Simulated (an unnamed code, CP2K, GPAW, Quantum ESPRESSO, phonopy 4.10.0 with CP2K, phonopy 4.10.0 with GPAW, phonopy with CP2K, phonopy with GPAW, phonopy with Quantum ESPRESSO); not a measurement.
# SiPbS3 (Pm-3m): modes at Γ in several programs, part 2 of 3

Aim: the zone-centre modes of SiPbS3 (Pm-3m) from the forces on displaced atoms, in more than one program.

Quantum ESPRESSO 7.5; DFT LDA, scalar-relativistic, plane waves, JTH PAW pseudopotentials (first level; the others are named where they enter).

So far, highest optical zone-centre mode (no LO-TO term) (cm⁻¹): step 5 (from forces to phonons, Quantum ESPRESSO LDA (own cell)) 329.

The structure was built from a prototype and need not be the compound's stable phase.

**7. Displaced cells, GPAW LDA (own cell)**

Level of this step: DFT LDA, scalar-relativistic, plane waves, GPAW PAW setups (GPAW).

forces.py reads:

```python
import os
import numpy as np
from ase.io import read, write
from gpaw import GPAW, PW, FermiDirac
from glob import glob
from ase.parallel import parprint, world

def calculator(label):
    return GPAW(mode=PW(500), xc='LDA', kpts={'size': (8, 8, 8), 'gamma': True}, occupations=FermiDirac(0.1),
                convergence={'forces': 1e-4, 'density': 1e-7}, maxiter=200, txt=label + '.txt')

forces = []
for name in sorted(glob('POSCAR-*')):
    atoms = read(name, format='vasp')
    atoms.calc = calculator(name.replace('POSCAR', 'disp'))
    forces.append(atoms.get_forces())
    parprint(name, 'energy', round(atoms.get_potential_energy(), 6), 'eV  largest force', round(float(abs(forces[-1]).max()), 5), 'eV/A', flush=True)
if world.rank == 0:
    np.save('forces.npy', np.array(forces))
```

POSCAR reads:

```
Pb Si S 
 1.0000000000000000
     4.5482933000000010    0.0000000000000000    0.0000000000000000
     0.0000000000000000    4.5482933000000010    0.0000000000000000
     0.0000000000000000    0.0000000000000000    4.5482933000000010
 Pb  Si  S  
   1   1   3
Direct
  0.0000000000000000  0.0000000000000000  0.0000000000000000
  0.5000000000000000  0.5000000000000000  0.5000000000000000
  0.5000000000000000  0.5000000000000000  0.0000000000000000
  0.5000000000000000  0.0000000000000000  0.5000000000000000
  0.0000000000000000  0.5000000000000000  0.5000000000000000
```

displace.py reads:

```python
import phonopy
from phonopy.interface.calculator import read_crystal_structure, write_supercells_with_displacements

cell, info = read_crystal_structure('POSCAR', interface_mode='vasp')
ph = phonopy.Phonopy(cell, supercell_matrix=[1, 1, 1], primitive_matrix='P')
ph.generate_displacements(distance=0.02)
write_supercells_with_displacements('vasp', ph.supercell, ph.supercells_with_displacements)
ph.save('phonopy_disp.yaml')
print(len(ph.supercells_with_displacements), 'displaced supercells of', len(ph.supercell), 'atoms')
```

Started as:

```sh
python displace.py
mpirun -n 4 gpaw python forces.py
```

Log:

```text
POSCAR-001 energy -25.678805 eV  largest force 0.02997 eV/A
POSCAR-002 energy -25.678138 eV  largest force 0.09456 eV/A
POSCAR-003 energy -25.677683 eV  largest force 0.13148 eV/A
```

Hardware: 4 MPI ranks of Intel Xeon at 2.50GHz (Skylake/Cascade Lake), shared host.

Worked out from the results:

```yaml
net_force_left_over_by_displaced_cell: 0, 0, 0 eV/Å
```

The largest force components lie between 0.030 and 0.13 eV/Å.

**8. From forces to phonons, GPAW LDA (own cell)**

phonons.py reads:

```python
import numpy as np
import phonopy

ph = phonopy.load('phonopy_disp.yaml', produce_fc=False, is_nac=False)
f = np.load('forces.npy')
ph.forces = f - f.mean(axis=1, keepdims=True)
ph.produce_force_constants()
ph.symmetrize_force_constants()
ph.run_qpoints([[0, 0, 0]])
print('THz', np.round(ph.qpoints.frequencies[0], 3))
ph.set_irreps([0, 0, 0], degeneracy_tolerance=0.05)
ph.show_irreps()
```

Started as:

```sh
python phonons.py
```

Log:

```text
THz [-4.442 -4.442 -4.442 -2.846 -2.846 -2.846 -0.866 -0.866 -0.866 -0.
  0.     0.     9.95   9.95   9.95 ]

-------------------------------
  Irreducible representations
-------------------------------
q-point: [0. 0. 0.]
Point group: m-3m
Point group at q-point: m-3m

Original rotation matrices:

     1         2         3         4         5         6
 --------  --------  --------  --------  --------  --------
  1  0  0  -1  0  0   0 -1  0   0  1  0  -1  0  0   1  0  0
  0  1  0   0 -1  0   1  0  0  -1  0  0   0 -1  0   0  1  0
  0  0  1   0  0 -1   0  0  1   0  0 -1   0  0  1   0  0 -1

     7         8         9        10        11        12
 --------  --------  --------  --------  --------  --------
  0  1  0   0 -1  0   1  0  0  -1  0  0   0 -1  0   0  1  0
 -1  0  0   1  0  0   0 -1  0   0  1  0  -1  0  0   1  0  0
  0  0  1   0  0 -1   0  0 -1   0  0  1   0  0 -1   0  0  1

    13        14        15        16        17        18
 --------  --------  --------  --------  --------  --------
 -1  0  0   1  0  0   0  1  0   0 -1  0   0  0  1   0  0 -1
  0  1  0   0 -1  0   1  0  0  -1  0  0   1  0  0  -1  0  0
  0  0 -1   0  0  1   0  0 -1   0  0  1   0  1  0   0 -1  0

    19        20        21        22        23        24
 --------  --------  --------  --------  --------  --------
  0  0  1   0  0 -1   0  0  1   0  0 -1   0  0  1   0  0 -1
  0 -1  0   0  1  0  -1  0  0   1  0  0   0  1  0   0 -1  0
  1  0  0  -1  0  0   0 -1  0   0  1  0  -1  0  0   1  0  0

    25        26        27        28        29        30
 --------  --------  --------  --------  --------  --------
  0  0 -1   0  0  1   0  0 -1   0  0  1   0  0 -1   0  0  1
  1  0  0  -1  0  0   0 -1  0   0  1  0  -1  0  0   1  0  0
  0 -1  0   0  1  0  -1  0  0   1  0  0   0  1  0   0 -1  0

    31        32        33        34        35        36
 --------  --------  --------  --------  --------  --------
  0  0 -1   0  0  1   0  1  0   0 -1  0   1  0  0  -1  0  0
[...]
37        38        39        40        41        42
 --------  --------  --------  --------  --------  --------
[...]
43        44        45        46        47        48
 --------  --------  --------  --------  --------  --------
[...]
Transformation matrix:

 1.000  0.000  0.000
 0.000  1.000  0.000
 0.000  0.000  1.000

Rotation matrices after transformation matrix:

     E         i        C4        S4       C4^2       sgh
 --------  --------  --------  --------  --------  --------
[...]
C4        S4       C4^2       sgh       C2        sgd
 --------  --------  --------  --------  --------  --------
[...]
C4^2       sgh       C2        sgd       C3        S6
 --------  --------  --------  --------  --------  --------
[...]
C2        sgd       C3        S6        C4        S4
 --------  --------  --------  --------  --------  --------
[...]
C3        S6        C2        sgd       C3        S6
 --------  --------  --------  --------  --------  --------
[...]
C4        S4        C3        S6        C4        S4
 --------  --------  --------  --------  --------  --------
[...]
0  1  0   0 -1  0   0  0  1   0  0 -1   0  0  1   0  0 -1
  1  0  0  -1  0  0   1  0  0  -1  0  0   0 -1  0   0  1  0

    C3        S6        C2        sgd       C3        S6
 --------  --------  --------  --------  --------  --------
  0 -1  0   0  1  0  -1  0  0   1  0  0   0 -1  0   0  1  0
  0  0  1   0  0 -1   0  0  1   0  0 -1   0  0 -1   0  0  1
 -1  0  0   1  0  0   0  1  0   0 -1  0   1  0  0  -1  0  0

    C2        sgd       C3        S6        C4        S4
 --------  --------  --------  --------  --------  --------
 -1  0  0   1  0  0   0  1  0   0 -1  0   1  0  0  -1  0  0
  0  0 -1   0  0  1   0  0 -1   0  0  1   0  0 -1   0  0  1
  0 -1  0   0  1  0  -1  0  0   1  0  0   0  1  0   0 -1  0

Character table:

  1 (  -4.442): T1u
    ( 3,   0.0) ( 3, 180.0) ( 1,   0.0) ( 1, 180.0) ( 1, 180.0) ( 1,   0.0)
    ( 1,   0.0) ( 1, 180.0) ( 1, 180.0) ( 1,   0.0) ( 1, 180.0) ( 1,   0.0)
    ( 1, 180.0) ( 1,   0.0) ( 1, 180.0) ( 1,   0.0) ( 0,   0.0) ( 0,   0.0)
    ( 1, 180.0) ( 1,   0.0) ( 0,   0.0) ( 0,   0.0) ( 1,   0.0) ( 1, 180.0)
    ( 0,   0.0) ( 0,   0.0) ( 1, 180.0) ( 1,   0.0) ( 0,   0.0) ( 0,   0.0)
    ( 1,   0.0) ( 1, 180.0) ( 0,   0.0) ( 0,   0.0) ( 1,   0.0) ( 1, 180.0)
    ( 0,   0.0) ( 0,   0.0) ( 1, 180.0) ( 1,   0.0) ( 0,   0.0) ( 0,   0.0)
    ( 1, 180.0) ( 1,   0.0) ( 0,   0.0) ( 0,   0.0) ( 1,   0.0) ( 1, 180.0)

  4 (  -2.846): T2u
    ( 3,   0.0) ( 3, 180.0) ( 1, 180.0) ( 1,   0.0) ( 1, 180.0) ( 1,   0.0)
    ( 1, 180.0) ( 1,   0.0) ( 1, 180.0) ( 1,   0.0) ( 1,   0.0) ( 1, 180.0)
    ( 1, 180.0) ( 1,   0.0) ( 1,   0.0) ( 1, 180.0) ( 0,   0.0) ( 0,   0.0)
    ( 1,   0.0) ( 1, 180.0) ( 0,   0.0) ( 0,   0.0) ( 1, 180.0) ( 1,   0.0)
    ( 0,   0.0) ( 0,   0.0) ( 1,   0.0) ( 1, 180.0) ( 0,   0.0) ( 0,   0.0)
    ( 1, 180.0) ( 1,   0.0) ( 0,   0.0) ( 0,   0.0) ( 1, 180.0) ( 1,   0.0)
    ( 0,   0.0) ( 0,   0.0) ( 1,   0.0) ( 1, 180.0) ( 0,   0.0) ( 0,   0.0)
    ( 1,   0.0) ( 1, 180.0) ( 0,   0.0) ( 0,   0.0) ( 1, 180.0) ( 1,   0.0)

  7 (  -0.866): T1u
[...]
10 (  -0.000): T1u
[...]
13 (   9.950): T1u
    ( 3,   0.0) ( 3, 180.0) ( 1,   0.0) ( 1, 180.0) ( 1, 180.0) ( 1,   0.0)
    ( 1,   0.0) ( 1, 180.0) ( 1, 180.0) ( 1,   0.0) ( 1, 180.0) ( 1,   0.0)
    ( 1, 180.0) ( 1,   0.0) ( 1, 180.0) ( 1,   0.0) ( 0,   0.0) ( 0,   0.0)
    ( 1, 180.0) ( 1,   0.0) ( 0,   0.0) ( 0,   0.0) ( 1,   0.0) ( 1, 180.0)
    ( 0,   0.0) ( 0,   0.0) ( 1, 180.0) ( 1,   0.0) ( 0,   0.0) ( 0,   0.0)
    ( 1,   0.0) ( 1, 180.0) ( 0,   0.0) ( 0,   0.0) ( 1,   0.0) ( 1, 180.0)
    ( 0,   0.0) ( 0,   0.0) ( 1, 180.0) ( 1,   0.0) ( 0,   0.0) ( 0,   0.0)
    ( 1, 180.0) ( 1,   0.0) ( 0,   0.0) ( 0,   0.0) ( 1,   0.0) ( 1, 180.0)
```

Numbers from this step:

```yaml
highest_optical_zone_centre_mode_no_lo_to_term: 331.9 cm⁻¹
lowest_optical_zone_centre_mode: -148.2 cm⁻¹
```

No LO-TO term; unit eigenvectors of the mass-weighted matrix. The modes at Γ (shares of kinetic energy by element, %) (negative means imaginary):

| mode | frequency (cm⁻¹) | symmetry | Pb % | Si % | S % |
| --- | --- | --- | --- | --- | --- |
| 1 | -148.2 | T1u | 8 | 24 | 68 |
| 2 | -148.2 | T1u | 8 | 24 | 68 |
| 3 | -148.2 | T1u | 8 | 24 | 68 |
| 4 | -94.9 | T2u | 0 | 0 | 100 |
| 5 | -94.9 | T2u | 0 | 0 | 100 |
| 6 | -94.9 | T2u | 0 | 0 | 100 |
| 7 | -28.9 | T1u | 30 | 47 | 23 |
| 8 | -28.9 | T1u | 30 | 47 | 23 |
| 9 | -28.9 | T1u | 30 | 47 | 23 |
| 10 | 0.0 | T1u | 63 | 8 | 29 |
| 11 | 0.0 | T1u | 63 | 8 | 29 |
| 12 | 0.0 | T1u | 63 | 8 | 29 |
| 13 | 331.9 | T1u | 0 | 21 | 79 |
| 14 | 331.9 | T1u | 0 | 21 | 79 |
| 15 | 331.9 | T1u | 0 | 21 | 79 |

The highest optical mode goes from 329 cm⁻¹ in the first level to 332 cm⁻¹, in a cell 0.3 % larger.

**9. The two compared: Quantum ESPRESSO LDA JTH PAW 40 (own cell) and GPAW LDA 500 (own cell)**

Both runs label their modes, so like is set beside like.

Numbers from this step:

| Quantity | Value |
| --- | --- |
| root-mean-square difference | 2.82 cm⁻¹ |
| largest difference | 3.38 cm⁻¹ |

Optical modes, paired by symmetry label. Frequencies side by side, by row:

| q (reciprocal lattice) | mode | Quantum ESPRESSO LDA JTH PAW 40 (own cell) (cm⁻¹) | GPAW LDA 500 (own cell) (cm⁻¹) |
| --- | --- | --- | --- |
| 0 0 0 | 1 | -145.7 | -148.2 |
| 0 0 0 | 2 | -145.7 | -148.2 |
| 0 0 0 | 3 | -145.7 | -148.2 |
| 0 0 0 | 4 | -91.65 | -94.94 |
| 0 0 0 | 5 | -91.65 | -94.94 |
| 0 0 0 | 6 | -91.65 | -94.94 |
| 0 0 0 | 7 | -27.05 | -28.89 |
| 0 0 0 | 8 | -27.05 | -28.89 |
| 0 0 0 | 9 | -27.05 | -28.89 |
| 0 0 0 | 13 | 328.5 | 331.9 |
| 0 0 0 | 14 | 328.5 | 331.9 |
| 0 0 0 | 15 | 328.5 | 331.9 |

The largest difference on the solved modes is 3.4 cm⁻¹, 1.0 % of the first level's highest frequency, on a mode that goes from 329 to 332 cm⁻¹.

**10. The level's own cell, CP2K LDA DZVP-MOLOPT-SR-GTH**

A level has its own equilibrium cell, which is sought here; levels that aren't relaxed below take the first one's cell. Gaussian orbitals (DZVP-MOLOPT-SR-GTH) carry the states and a plane-wave grid the density; both limit the forces.

This step: DFT LDA, Gaussian and plane waves, DZVP-MOLOPT-SR-GTH basis, GTH pseudopotentials (CP2K 2026.2).

relax.py reads:

```python
import os
import numpy as np
from ase.io import read, write
from ase.units import Rydberg
from ase.calculators.cp2k import CP2K
from ase.constraints import FixSymmetry
from ase.optimize import BFGS
from ase.filters import FrechetCellFilter

INP = '''&FORCE_EVAL
 &DFT
  &XC
   &XC_FUNCTIONAL PADE
   &END
  &END
  &MGRID
   REL_CUTOFF 60
  &END
  &QS
   EPS_DEFAULT 1E-12
  &END
  &KPOINTS
   SCHEME MONKHORST-PACK 8 8 8
   GAMMA_CENTERED T
  &END
  &SCF
   EPS_SCF 2E-8
   SCF_GUESS ATOMIC
   ADDED_MOS 10
   &DIAGONALIZATION
   &END
   &MIXING
    METHOD BROYDEN_MIXING
    ALPHA 0.2
    NBUFFER 10
   &END
   &SMEAR
    METHOD FERMI_DIRAC
    ELECTRONIC_TEMPERATURE 1160
   &END
  &END
 &END
&END'''

def calculator(label):
    return CP2K(command='mpirun -n 4 cp2k.psmp -s', label=label, xc=None, basis_set='DZVP-MOLOPT-SR-GTH', basis_set_file='BASIS_MOLOPT',
                potential_file='GTH_POTENTIALS', pseudo_potential='GTH-PADE', cutoff=800 * Rydberg, max_scf=200,
                stress_tensor=True, print_level='MEDIUM', inp=INP)

atoms = read('POSCAR')
atoms.set_constraint(FixSymmetry(atoms, symprec=1e-3))
atoms.calc = calculator('relax')
opt = BFGS(FrechetCellFilter(atoms), trajectory='relax.traj')
if not opt.run(fmax=0.002, steps=80):
    raise RuntimeError('relaxation not converged')
print('cell', atoms.cell.cellpar().round(4), 'volume per atom', round(atoms.get_volume() / len(atoms), 4))
```

POSCAR reads:

```
Pb Si S 
 1.0000000000000000
     4.5435250000000016    0.0000000000000000    0.0000000000000000
     0.0000000000000000    4.5435250000000016    0.0000000000000000
     0.0000000000000000    0.0000000000000000    4.5435250000000016
 Pb  Si  S  
   1   1   3
Direct
  0.0000000000000000  0.0000000000000000  0.0000000000000000
  0.5000000000000000  0.5000000000000000  0.5000000000000000
  0.5000000000000000  0.5000000000000000  0.0000000000000000
  0.5000000000000000  0.0000000000000000  0.5000000000000000
  0.0000000000000000  0.5000000000000000  0.5000000000000000
```

Started as:

```sh
python relax.py
```

Log:

```text
[clock times left out]
Step          Energy          fmax
BFGS:    0    -1043.319999        0.031528
BFGS:    1    -1043.320040        0.028858
BFGS:    2    -1043.320251        0.000122
cell [ 4.5484  4.5484  4.5484 90.     90.     90.    ] volume per atom 18.8189
```

Step by step:

| step | energy less that of the first step (eV) | volume (Å³) |
| --- | --- | --- |
| 1 | 0.0000 | 93.79 |
| 2 | 0.0000 | 93.82 |
| 3 | -0.0003 | 94.09 |

| conventional cell, symmetrised | before | after | change |
| --- | --- | --- | --- |
| a (Å) | 4.544 | 4.548 | +0.1 % |
| b (Å) | 4.544 | 4.548 | +0.1 % |
| c (Å) | 4.544 | 4.548 | +0.1 % |
| volume (Å³/atom) | 18.76 | 18.82 | +0.3 % |

Final coordinates:

```
CELL_PARAMETERS angstrom
4.54836 0.00000 0.00000
0.00000 4.54836 0.00000
0.00000 0.00000 4.54836
ATOMIC_POSITIONS crystal
Pb 0.00000 0.00000 0.00000
Si 0.50000 0.50000 0.50000
S 0.50000 0.50000 0.00000
S 0.50000 0.00000 0.50000
S 0.00000 0.50000 0.50000
```

Its volume is 0.3 % above that of the first level.

**11. Forces on displaced atoms, CP2K LDA DZVP-MOLOPT-SR-GTH (own cell)**

forces.py reads:

```python
import os
import numpy as np
from ase.io import read, write
from ase.units import Rydberg
from ase.calculators.cp2k import CP2K
from glob import glob

INP = '''&FORCE_EVAL
 &DFT
  &XC
   &XC_FUNCTIONAL PADE
   &END
  &END
  &MGRID
   REL_CUTOFF 60
  &END
  &QS
   EPS_DEFAULT 1E-12
  &END
  &KPOINTS
   SCHEME MONKHORST-PACK 8 8 8
   GAMMA_CENTERED T
  &END
  &SCF
   EPS_SCF 2E-8
   SCF_GUESS ATOMIC
   ADDED_MOS 10
   &DIAGONALIZATION
   &END
   &MIXING
    METHOD BROYDEN_MIXING
    ALPHA 0.2
    NBUFFER 10
   &END
   &SMEAR
    METHOD FERMI_DIRAC
    ELECTRONIC_TEMPERATURE 1160
   &END
  &END
 &END
&END'''

def calculator(label):
    return CP2K(command='mpirun -n 4 cp2k.psmp -s', label=label, xc=None, basis_set='DZVP-MOLOPT-SR-GTH', basis_set_file='BASIS_MOLOPT',
                potential_file='GTH_POTENTIALS', pseudo_potential='GTH-PADE', cutoff=800 * Rydberg, max_scf=200,
                stress_tensor=False, print_level='MEDIUM', inp=INP)

forces = []
for name in sorted(glob('POSCAR-*')):
    atoms = read(name, format='vasp')
    atoms.calc = calculator(name.replace('POSCAR', 'disp'))
    forces.append(atoms.get_forces())
    print(name, 'energy', round(atoms.get_potential_energy(), 6), 'eV  largest force', round(float(abs(forces[-1]).max()), 5), 'eV/A', flush=True)
    atoms.calc.close()
np.save('forces.npy', np.array(forces))
```

POSCAR reads:

```
Pb Si S 
 1.0000000000000000
     4.5483604000000000    0.0000000000000000    0.0000000000000000
     0.0000000000000000    4.5483604000000000    0.0000000000000000
     0.0000000000000000    0.0000000000000000    4.5483604000000000
 Pb  Si  S  
   1   1   3
Direct
  0.0000000000000000  0.0000000000000000  0.0000000000000000
  0.5000000000000000  0.5000000000000000  0.5000000000000000
  0.5000000000000000  0.5000000000000000  0.0000000000000000
  0.5000000000000000  0.0000000000000000  0.5000000000000000
  0.0000000000000000  0.5000000000000000  0.5000000000000000
```

displace.py is that of step 7.

Started as:

```sh
python displace.py
python forces.py
```

Log:

```text
POSCAR-001 energy -1043.320535 eV  largest force 0.02843 eV/A
POSCAR-002 energy -1043.320015 eV  largest force 0.08206 eV/A
POSCAR-003 energy -1043.319437 eV  largest force 0.12728 eV/A
```

The largest force components lie between 0.028 and 0.13 eV/Å.

**12. From forces to phonons, CP2K LDA DZVP-MOLOPT-SR-GTH (own cell)**

phonons.py is that of step 8.

Started as:

```sh
python phonons.py
```

Log:

```text
THz [-4.595 -4.595 -4.595 -2.769 -2.769 -2.769 -0.755 -0.755 -0.755 -0.
 -0.     0.     9.673  9.673  9.673]

-------------------------------
  Irreducible representations
-------------------------------
q-point: [0. 0. 0.]
Point group: m-3m
Point group at q-point: m-3m

Original rotation matrices:

     1         2         3         4         5         6
 --------  --------  --------  --------  --------  --------
  1  0  0  -1  0  0   0 -1  0   0  1  0  -1  0  0   1  0  0
  0  1  0   0 -1  0   1  0  0  -1  0  0   0 -1  0   0  1  0
  0  0  1   0  0 -1   0  0  1   0  0 -1   0  0  1   0  0 -1

     7         8         9        10        11        12
 --------  --------  --------  --------  --------  --------
[...]
13        14        15        16        17        18
 --------  --------  --------  --------  --------  --------
[...]
37        38        39        40        41        42
[...]
43        44        45        46        47        48
[...]
Transformation matrix:

 1.000  0.000  0.000
 0.000  1.000  0.000
[...]
C2        sgd       C3        S6        C4        S4
[...]
C3        S6        C2        sgd       C3        S6
[...]
C4        S4        C3        S6        C4        S4
[...]
C3        S6        C2        sgd       C3        S6
 --------  --------  --------  --------  --------  --------
[...]
C2        sgd       C3        S6        C4        S4
 --------  --------  --------  --------  --------  --------
[...]
0  0 -1   0  0  1   0  0 -1   0  0  1   0  0 -1   0  0  1
  0 -1  0   0  1  0  -1  0  0   1  0  0   0  1  0   0 -1  0

Character table:

  1 (  -4.595): T1u
    ( 3,   0.0) ( 3, 180.0) ( 1,   0.0) ( 1, 180.0) ( 1, 180.0) ( 1,   0.0)
    ( 1,   0.0) ( 1, 180.0) ( 1, 180.0) ( 1,   0.0) ( 1, 180.0) ( 1,   0.0)
    ( 1, 180.0) ( 1,   0.0) ( 1, 180.0) ( 1,   0.0) ( 0,   0.0) ( 0,   0.0)
[...]
4 (  -2.769): T2u
[...]
7 (  -0.755): T1u
[...]
10 (  -0.000): T1u
[...]
13 (   9.673): T1u
[...]
( 0,   0.0) ( 0,   0.0) ( 1, 180.0) ( 1,   0.0) ( 0,   0.0) ( 0,   0.0)
    ( 1, 180.0) ( 1,   0.0) ( 0,   0.0) ( 0,   0.0) ( 1,   0.0) ( 1, 180.0)
```

Worked out from the results:

| Property | Result |
| --- | --- |
| highest optical zone-centre mode (no LO-TO term) | 322.6 cm⁻¹ |
| lowest optical zone-centre mode | -153.3 cm⁻¹ |

No LO-TO term; unit eigenvectors of the mass-weighted matrix. Modes at Γ, with each element's share of the kinetic energy (negative means imaginary):

| mode | frequency (cm⁻¹) | symmetry | Pb % | Si % | S % |
| --- | --- | --- | --- | --- | --- |
| 1 | -153.3 | T1u | 7 | 27 | 66 |
| 2 | -153.3 | T1u | 7 | 27 | 66 |
| 3 | -153.3 | T1u | 7 | 27 | 66 |
| 4 | -92.4 | T2u | 0 | 0 | 100 |
| 5 | -92.4 | T2u | 0 | 0 | 100 |
| 6 | -92.4 | T2u | 0 | 0 | 100 |
| 7 | -25.2 | T1u | 30 | 47 | 23 |
| 8 | -25.2 | T1u | 30 | 47 | 23 |
| 9 | -25.2 | T1u | 30 | 47 | 23 |
| 10 | 0.0 | T1u | 63 | 8 | 29 |
| 11 | 0.0 | T1u | 63 | 8 | 29 |
| 12 | 0.0 | T1u | 63 | 8 | 29 |
| 13 | 322.6 | T1u | 0 | 17 | 83 |
| 14 | 322.6 | T1u | 0 | 17 | 83 |
| 15 | 322.6 | T1u | 0 | 17 | 83 |

Displacements in mode 3 (-153.3 cm⁻¹), the largest set to 1:
```
Pb1  0.00 -0.14 -0.18
Si2 -0.01 -0.75 -0.97
S3   0.01  0.77  0.05
S4   0.01  0.04  1.00
S5   0.00  0.77  1.00
```

Displacements in mode 7 (-25.2 cm⁻¹), the largest set to 1:
```
Pb1  0.01  0.00 -0.30
Si2 -0.03  0.00  1.00
S3  -0.01  0.00  0.56
S4  -0.01  0.00  0.24
S5  -0.02  0.00  0.24
```

The highest optical mode goes from 329 cm⁻¹ in the first level to 323 cm⁻¹, in a cell 0.3 % larger, which alone would push it that way.

**13. The two compared: Quantum ESPRESSO LDA JTH PAW 40 (own cell) and CP2K LDA DZVP-MOLOPT-SR-GTH 800 (own cell)**

Worked out from the results:

```
root-mean-square difference : 4.89 cm⁻¹
largest difference          : 7.57 cm⁻¹
```

Optical modes, paired by symmetry label. Frequencies side by side, by row:

| q (reciprocal lattice) | mode | Quantum ESPRESSO LDA JTH PAW 40 (own cell) (cm⁻¹) | CP2K LDA DZVP-MOLOPT-SR-GTH 800 (own cell) (cm⁻¹) |
| --- | --- | --- | --- |
| 0 0 0 | 1 | -145.7 | -153.3 |
| 0 0 0 | 2 | -145.7 | -153.3 |
| 0 0 0 | 3 | -145.7 | -153.3 |
| 0 0 0 | 4 | -91.65 | -92.37 |
| 0 0 0 | 5 | -91.65 | -92.37 |
| 0 0 0 | 6 | -91.65 | -92.37 |
| 0 0 0 | 7 | -27.05 | -25.19 |
| 0 0 0 | 8 | -27.05 | -25.19 |
| 0 0 0 | 9 | -27.05 | -25.19 |
| 0 0 0 | 13 | 328.5 | 322.6 |
| 0 0 0 | 14 | 328.5 | 322.6 |
| 0 0 0 | 15 | 328.5 | 322.6 |

The largest difference on the solved modes is 7.6 cm⁻¹, 2.3 % of the first level's highest frequency, on a mode that goes from 146i to 153i cm⁻¹.

[end of part 2 of 3]

[Host names and launcher messages were left out of these logs when they were recorded.]

[Logs are printed without paths, hosts, clocks, repeated set-up lines and the standing remarks that a program may print on its own settings, such as how far it seeks lower states.]

[Hosts, paths, dates, database ids (printed as entryN), source tags and the programs' standing remarks are cut or masked in the printed files.]
